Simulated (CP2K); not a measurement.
# Inner-shell spectrum of vinylacetonitrile, part 2 of 3

Aim: the absorption lines of gas-phase vinylacetonitrile (C K edge), atom by atom, and how they depend on functional, basis and the core-level correction.

CP2K 2026.2; core excitations of vinylacetonitrile by linear-response TDDFT with core-valence separation.

So far. Step 2 (Relaxing the start structure): The optimisation converged. Bond lengths (Å): C1–C2 1.334, C2–C3 1.513, C3–C4 1.464, C4–N5 1.164, C–H 1.090 to 1.103.

## (4) GW2X correction, C K edge

Level of this step: core excitations by linear-response TDDFT with core-valence separation, all-electron GAPW, PBEh(45%), GW2X correction of the core level (CP2K).

Changed: GW2X switched on. The orbitals of the earlier run with this functional and basis are copied in, so most of the SCF is skipped.

Contents of run.inp:

```
&GLOBAL
  PROJECT mol
  RUN_TYPE ENERGY
  PRINT_LEVEL LOW
  PREFERRED_DIAG_LIBRARY SCALAPACK
&END GLOBAL
&FORCE_EVAL
  &DFT
    BASIS_SET_FILE_NAME EMSL_BASIS_SETS
    POTENTIAL_FILE_NAME POTENTIAL
    AUTO_BASIS RI_XAS MEDIUM
    CHARGE 0
    &MGRID
      CUTOFF 300
      REL_CUTOFF 50
      NGRIDS 5
    &END MGRID
    &QS
      METHOD GAPW
    &END QS
    &POISSON
      PERIODIC NONE
      PSOLVER WAVELET
    &END POISSON
    &SCF
      SCF_GUESS RESTART
      EPS_SCF 1.0E-07
      MAX_SCF 60
    &END SCF
    &XC
      &XC_FUNCTIONAL
        &HYB_GGA_XC_PBEH
          _BETA 0.45
        &END HYB_GGA_XC_PBEH
      &END XC_FUNCTIONAL
      &HF
        FRACTION 0.45
        &MEMORY
          MAX_MEMORY 4800
        &END MEMORY
      &END HF
    &END XC
    &XAS_TDP
      &DONOR_STATES
        DEFINE_EXCITED BY_INDEX
        ATOM_LIST 1 2 3 4
        STATE_TYPES 1s 1s 1s 1s
        N_SEARCH 5
        LOCALIZE
      &END DONOR_STATES
      TAMM_DANCOFF T
      N_EXCITED 30
      GRID C 150 200
      &KERNEL
        RI_REGION 3
        &XC_FUNCTIONAL
          &HYB_GGA_XC_PBEH
            _BETA 0.45
          &END HYB_GGA_XC_PBEH
        &END XC_FUNCTIONAL
        &EXACT_EXCHANGE
          FRACTION 0.45
        &END EXACT_EXCHANGE
      &END KERNEL
      &GW2X
      &END GW2X
    &END XAS_TDP
    &LOCALIZE
    &END LOCALIZE
  &END DFT
  &SUBSYS
    &CELL
      ABC 13 13 13
      PERIODIC NONE
    &END CELL
    &TOPOLOGY
      &CENTER_COORDINATES
      &END CENTER_COORDINATES
    &END TOPOLOGY
    &COORD
      C    -1.480406   -0.817722   -0.042727
      C    -0.371817   -0.271181   -0.545114
      C     0.871479    0.022144    0.266015
      C     1.237566    1.439144    0.223940
      N     1.513167    2.569155    0.172911
      H    -2.343921   -1.018615   -0.676349
      H    -1.566824   -1.082402    1.012753
      H    -0.319433   -0.006518   -1.603361
      H     1.727888   -0.554616   -0.122845
      H     0.732301   -0.279389    1.314778
    &END COORD
    &KIND C
      BASIS_SET aug-cc-pVDZ
      POTENTIAL ALL
    &END KIND
    &KIND N
      BASIS_SET aug-cc-pVDZ
      POTENTIAL ALL
    &END KIND
    &KIND H
      BASIS_SET aug-cc-pVDZ
      POTENTIAL ALL
    &END KIND
  &END SUBSYS
&END FORCE_EVAL
```

Run with:

```bash
OMP_NUM_THREADS=2 cp2k.psmp -i run.inp -o run.out
```

Numbers of over 12 decimals in the logs are rounded to 6 here.

Log:

```text
 [... SCF ...]
 Total energy:                                              -209.927285
 [...]
  # Start of calculations for donor state of type 1s for atom   2 of kind C
    The following localized MO(s) have been associated with the donor state(s)
    based on the overlap with the components of a minimal STO basis:
                                             Spin   MO index     overlap(sum)
                                                1          4          0.98741
    The next best overlap for spin 1 is 0.00000 for MO with index    1
    Mulliken population analysis retricted to the associated MO(s) yields:
                                                  Spin  MO index     charge
                                                     1         4      0.987
    - GW2X correction for donor MO with spin  1 and MO index    4:
                             iteration                convergence (eV)
                                     1                       11.250515
                                     2                        1.917936
                                     3                        0.022911
                                     4                        0.000003
      Final GW2X shift for this donor MO (eV):   5.911730
    Calculations done:
    First singlet XAS excitation energy (eV):                287.259618
    Ionization potentials for XPS (GW2X):                    292.837404
  # Start of calculations for donor state of type 1s for atom   3 of kind C
    The following localized MO(s) have been associated with the donor state(s)
    based on the overlap with the components of a minimal STO basis:
                                             Spin   MO index     overlap(sum)
                                                1          2          0.98925
    The next best overlap for spin 1 is 0.00000 for MO with index    1
    Mulliken population analysis retricted to the associated MO(s) yields:
                                                  Spin  MO index     charge
                                                     1         2      0.989
    - GW2X correction for donor MO with spin  1 and MO index    2:
                             iteration                convergence (eV)
[...]
Final GW2X shift for this donor MO (eV):   6.211199
    Calculations done:
    First singlet XAS excitation energy (eV):                290.832260
    Ionization potentials for XPS (GW2X):                    293.851619
  # Computing the RI 3-center Exchange integrals for batch    2(/   2) of 2 atoms of kind: C
  # Start of calculations for donor state of type 1s for atom   1 of kind C
    The following localized MO(s) have been associated with the donor state(s)
    based on the overlap with the components of a minimal STO basis:
                                             Spin   MO index     overlap(sum)
                                                1          5          0.98799
    The next best overlap for spin 1 is 0.00000 for MO with index    1
    Mulliken population analysis retricted to the associated MO(s) yields:
                                                  Spin  MO index     charge
                                                     1         5      0.987
    - GW2X correction for donor MO with spin  1 and MO index    5:
                             iteration                convergence (eV)
[...]
Final GW2X shift for this donor MO (eV):   6.215711
    Calculations done:
    First singlet XAS excitation energy (eV):                287.179372
    Ionization potentials for XPS (GW2X):                    292.683358
  # Start of calculations for donor state of type 1s for atom   4 of kind C
    The following localized MO(s) have been associated with the donor state(s)
    based on the overlap with the components of a minimal STO basis:
                                             Spin   MO index     overlap(sum)
                                                1          3          0.99547
    The next best overlap for spin 1 is 0.00000 for MO with index    1
    Mulliken population analysis retricted to the associated MO(s) yields:
                                                  Spin  MO index     charge
                                                     1         3      0.996
    - GW2X correction for donor MO with spin  1 and MO index    3:
                             iteration                convergence (eV)
[...]
3                        0.012723
                                     4                        0.000001
      Final GW2X shift for this donor MO (eV):   6.613019
    Calculations done:
    First singlet XAS excitation energy (eV):                289.157285
    Ionization potentials for XPS (GW2X):                    293.875764
  !===========================================================================!
  !     End of TDDFPT driven X-rays absorption spectroscopy calculations      !
  !===========================================================================!
 ENERGY| Total FORCE_EVAL ( QS ) energy [hartree]           -208.814972
```

The job ended after 26 s (2 threads of Arm Neoverse V1, shared host; peak memory 1.6 GiB; 47 s of CPU time).

The closing ENERGY line (-208.815 Ha) differs from the SCF total energy (-209.927 Ha); it is printed after the GW2X step and isn't used here.

Against PBEh(45%) in aug-cc-pVDZ, the leading lines move by +6.22 eV (C1, to 287.18), +5.91 eV (C2, to 287.26), +6.21 eV (C3, to 291.38) and +6.62 eV (C4, to 289.16).

```tsv
atom	GW2X shift (eV)	core ionisation energy (eV)	leading line (eV)	term value (eV)
C1	6.22	292.68	287.18	5.50
C2	5.91	292.84	287.26	5.58
C3	6.21	293.85	291.38	2.47
C4	6.61	293.88	289.16	4.72
```

## (5) Another basis, C K edge

Changed: basis from aug-cc-pVDZ to pc-1.

Contents of run.inp:

```
&GLOBAL
  PROJECT mol
  RUN_TYPE ENERGY
  PRINT_LEVEL LOW
  PREFERRED_DIAG_LIBRARY SCALAPACK
&END GLOBAL
&FORCE_EVAL
  &DFT
    BASIS_SET_FILE_NAME EMSL_BASIS_SETS
    POTENTIAL_FILE_NAME POTENTIAL
    AUTO_BASIS RI_XAS MEDIUM
    CHARGE 0
    &MGRID
      CUTOFF 300
      REL_CUTOFF 50
      NGRIDS 5
    &END MGRID
    &QS
      METHOD GAPW
    &END QS
    &POISSON
      PERIODIC NONE
      PSOLVER WAVELET
    &END POISSON
    &SCF
      SCF_GUESS ATOMIC
      EPS_SCF 1.0E-07
      MAX_SCF 60
    &END SCF
    &XC
      &XC_FUNCTIONAL
        &HYB_GGA_XC_PBEH
          _BETA 0.45
        &END HYB_GGA_XC_PBEH
      &END XC_FUNCTIONAL
      &HF
        FRACTION 0.45
        &MEMORY
          MAX_MEMORY 4800
        &END MEMORY
      &END HF
    &END XC
    &XAS_TDP
      &DONOR_STATES
        DEFINE_EXCITED BY_INDEX
        ATOM_LIST 1 2 3 4
        STATE_TYPES 1s 1s 1s 1s
        N_SEARCH 5
        LOCALIZE
      &END DONOR_STATES
      TAMM_DANCOFF T
      N_EXCITED 30
      GRID C 150 200
      &KERNEL
        RI_REGION 3
        &XC_FUNCTIONAL
          &HYB_GGA_XC_PBEH
            _BETA 0.45
          &END HYB_GGA_XC_PBEH
        &END XC_FUNCTIONAL
        &EXACT_EXCHANGE
          FRACTION 0.45
        &END EXACT_EXCHANGE
      &END KERNEL
    &END XAS_TDP
    &LOCALIZE
    &END LOCALIZE
  &END DFT
  &SUBSYS
    &CELL
      ABC 13 13 13
      PERIODIC NONE
    &END CELL
    &TOPOLOGY
      &CENTER_COORDINATES
      &END CENTER_COORDINATES
    &END TOPOLOGY
    &COORD
      C    -1.480406   -0.817722   -0.042727
      C    -0.371817   -0.271181   -0.545114
      C     0.871479    0.022144    0.266015
      C     1.237566    1.439144    0.223940
      N     1.513167    2.569155    0.172911
      H    -2.343921   -1.018615   -0.676349
      H    -1.566824   -1.082402    1.012753
      H    -0.319433   -0.006518   -1.603361
      H     1.727888   -0.554616   -0.122845
      H     0.732301   -0.279389    1.314778
    &END COORD
    &KIND C
      BASIS_SET pc-1
      POTENTIAL ALL
    &END KIND
    &KIND N
      BASIS_SET pc-1
      POTENTIAL ALL
    &END KIND
    &KIND H
      BASIS_SET pc-1
      POTENTIAL ALL
    &END KIND
  &END SUBSYS
&END FORCE_EVAL
```

Log:

```text
 [... SCF ...]
 Total energy:                                              -209.857746
 [...]
  # Start of calculations for donor state of type 1s for atom   2 of kind C
    The following localized MO(s) have been associated with the donor state(s)
    based on the overlap with the components of a minimal STO basis:
                                             Spin   MO index     overlap(sum)
                                                1          4          0.99802
[...]
Mulliken population analysis retricted to the associated MO(s) yields:
                                                  Spin  MO index     charge
                                                     1         3      1.000
    Calculations done:
    First singlet XAS excitation energy (eV):                282.217079
  !===========================================================================!
  !     End of TDDFPT driven X-rays absorption spectroscopy calculations      !
  !===========================================================================!
 ENERGY| Total FORCE_EVAL ( QS ) energy [hartree]           -209.857746
```

Wall time 34 s (2 threads); peak memory 1.2 GiB; 58 s of CPU time.

Against PBEh(45%) in aug-cc-pVDZ, the leading lines move by -0.34 eV (C1, to 280.62), -0.35 eV (C2, to 281.00), -0.12 eV (C3, to 285.05) and -0.32 eV (C4, to 282.22); the strength of C1's goes from 0.0514 to 0.0545. The next line of C1 over the strength cut lies 4.12 eV higher, against 3.32.

```tsv
atom	energy (eV)	states	strength, one atom
C1 (bonded to C and 2 H)	280.62	1	0.0545
	284.74	1	0.0163
	284.93	1	0.0262
	286.66	1	0.0020
C2 (bonded to 2 C and H)	281.00	1	0.0566
	285.05	1	0.0234
	285.12	1	0.0177
	286.29	1	0.0034
C3 (bonded to 2 C and 2 H)	284.37	1	0.0022
	285.05	1	0.0160
	285.23	1	0.0120
	285.94	1	0.0031
C4 (bonded to C and N)	282.22	1	0.0579
	282.31	1	0.0613
	285.07	1	0.0065
	285.82	1	0.0020
```

## (6) Full TDDFT, C K edge

Changed: the Tamm–Dancoff approximation dropped. The orbitals of the earlier run with this functional and basis are copied in, so most of the SCF is skipped.

Contents of run.inp:

```
&GLOBAL
  PROJECT mol
  RUN_TYPE ENERGY
  PRINT_LEVEL LOW
  PREFERRED_DIAG_LIBRARY SCALAPACK
&END GLOBAL
&FORCE_EVAL
  &DFT
    BASIS_SET_FILE_NAME EMSL_BASIS_SETS
    POTENTIAL_FILE_NAME POTENTIAL
    AUTO_BASIS RI_XAS MEDIUM
    CHARGE 0
    &MGRID
      CUTOFF 300
      REL_CUTOFF 50
      NGRIDS 5
    &END MGRID
    &QS
      METHOD GAPW
    &END QS
    &POISSON
      PERIODIC NONE
      PSOLVER WAVELET
    &END POISSON
    &SCF
      SCF_GUESS RESTART
      EPS_SCF 1.0E-07
      MAX_SCF 60
    &END SCF
    &XC
      &XC_FUNCTIONAL
        &HYB_GGA_XC_PBEH
          _BETA 0.45
        &END HYB_GGA_XC_PBEH
      &END XC_FUNCTIONAL
      &HF
        FRACTION 0.45
        &MEMORY
          MAX_MEMORY 4800
        &END MEMORY
      &END HF
    &END XC
    &XAS_TDP
      &DONOR_STATES
        DEFINE_EXCITED BY_INDEX
        ATOM_LIST 1 2 3 4
        STATE_TYPES 1s 1s 1s 1s
        N_SEARCH 5
        LOCALIZE
      &END DONOR_STATES
      TAMM_DANCOFF F
      N_EXCITED 30
      GRID C 150 200
      &KERNEL
        RI_REGION 3
        &XC_FUNCTIONAL
          &HYB_GGA_XC_PBEH
            _BETA 0.45
          &END HYB_GGA_XC_PBEH
        &END XC_FUNCTIONAL
        &EXACT_EXCHANGE
          FRACTION 0.45
        &END EXACT_EXCHANGE
      &END KERNEL
    &END XAS_TDP
    &LOCALIZE
    &END LOCALIZE
  &END DFT
  &SUBSYS
    &CELL
      ABC 13 13 13
      PERIODIC NONE
    &END CELL
    &TOPOLOGY
      &CENTER_COORDINATES
      &END CENTER_COORDINATES
    &END TOPOLOGY
    &COORD
      C    -1.480406   -0.817722   -0.042727
      C    -0.371817   -0.271181   -0.545114
      C     0.871479    0.022144    0.266015
      C     1.237566    1.439144    0.223940
      N     1.513167    2.569155    0.172911
      H    -2.343921   -1.018615   -0.676349
      H    -1.566824   -1.082402    1.012753
      H    -0.319433   -0.006518   -1.603361
      H     1.727888   -0.554616   -0.122845
      H     0.732301   -0.279389    1.314778
    &END COORD
    &KIND C
      BASIS_SET aug-cc-pVDZ
      POTENTIAL ALL
    &END KIND
    &KIND N
      BASIS_SET aug-cc-pVDZ
      POTENTIAL ALL
    &END KIND
    &KIND H
      BASIS_SET aug-cc-pVDZ
      POTENTIAL ALL
    &END KIND
  &END SUBSYS
&END FORCE_EVAL
```

Log:

```text
 [... SCF ...]
 Total energy:                                              -209.927285
 [...]
  # Start of calculations for donor state of type 1s for atom   2 of kind C
    The following localized MO(s) have been associated with the donor state(s)
    based on the overlap with the components of a minimal STO basis:
                                             Spin   MO index     overlap(sum)
                                                1          4          0.98741
[...]
Mulliken population analysis retricted to the associated MO(s) yields:
                                                  Spin  MO index     charge
                                                     1         3      0.996
    Calculations done:
    First singlet XAS excitation energy (eV):                282.543103
  !===========================================================================!
  !     End of TDDFPT driven X-rays absorption spectroscopy calculations      !
  !===========================================================================!
 ENERGY| Total FORCE_EVAL ( QS ) energy [hartree]           -209.927285
```

It took 25 s on 2 threads; peak memory 1.6 GiB; 44 s of CPU time.

Against PBEh(45%) in aug-cc-pVDZ, the leading lines stay where they were.

(Part 2 of 3 ends here.)

[Banner, clock and machine lines of the logs are left out without a mark of their own.]

[Logs are printed without paths, hosts, clocks, repeated set-up lines and the standing remarks that a program may print on its own settings, such as how far it seeks lower states.]

[Hosts, paths, dates, database ids (printed as entryN), source tags and the programs' standing remarks are cut or masked in the printed files.]
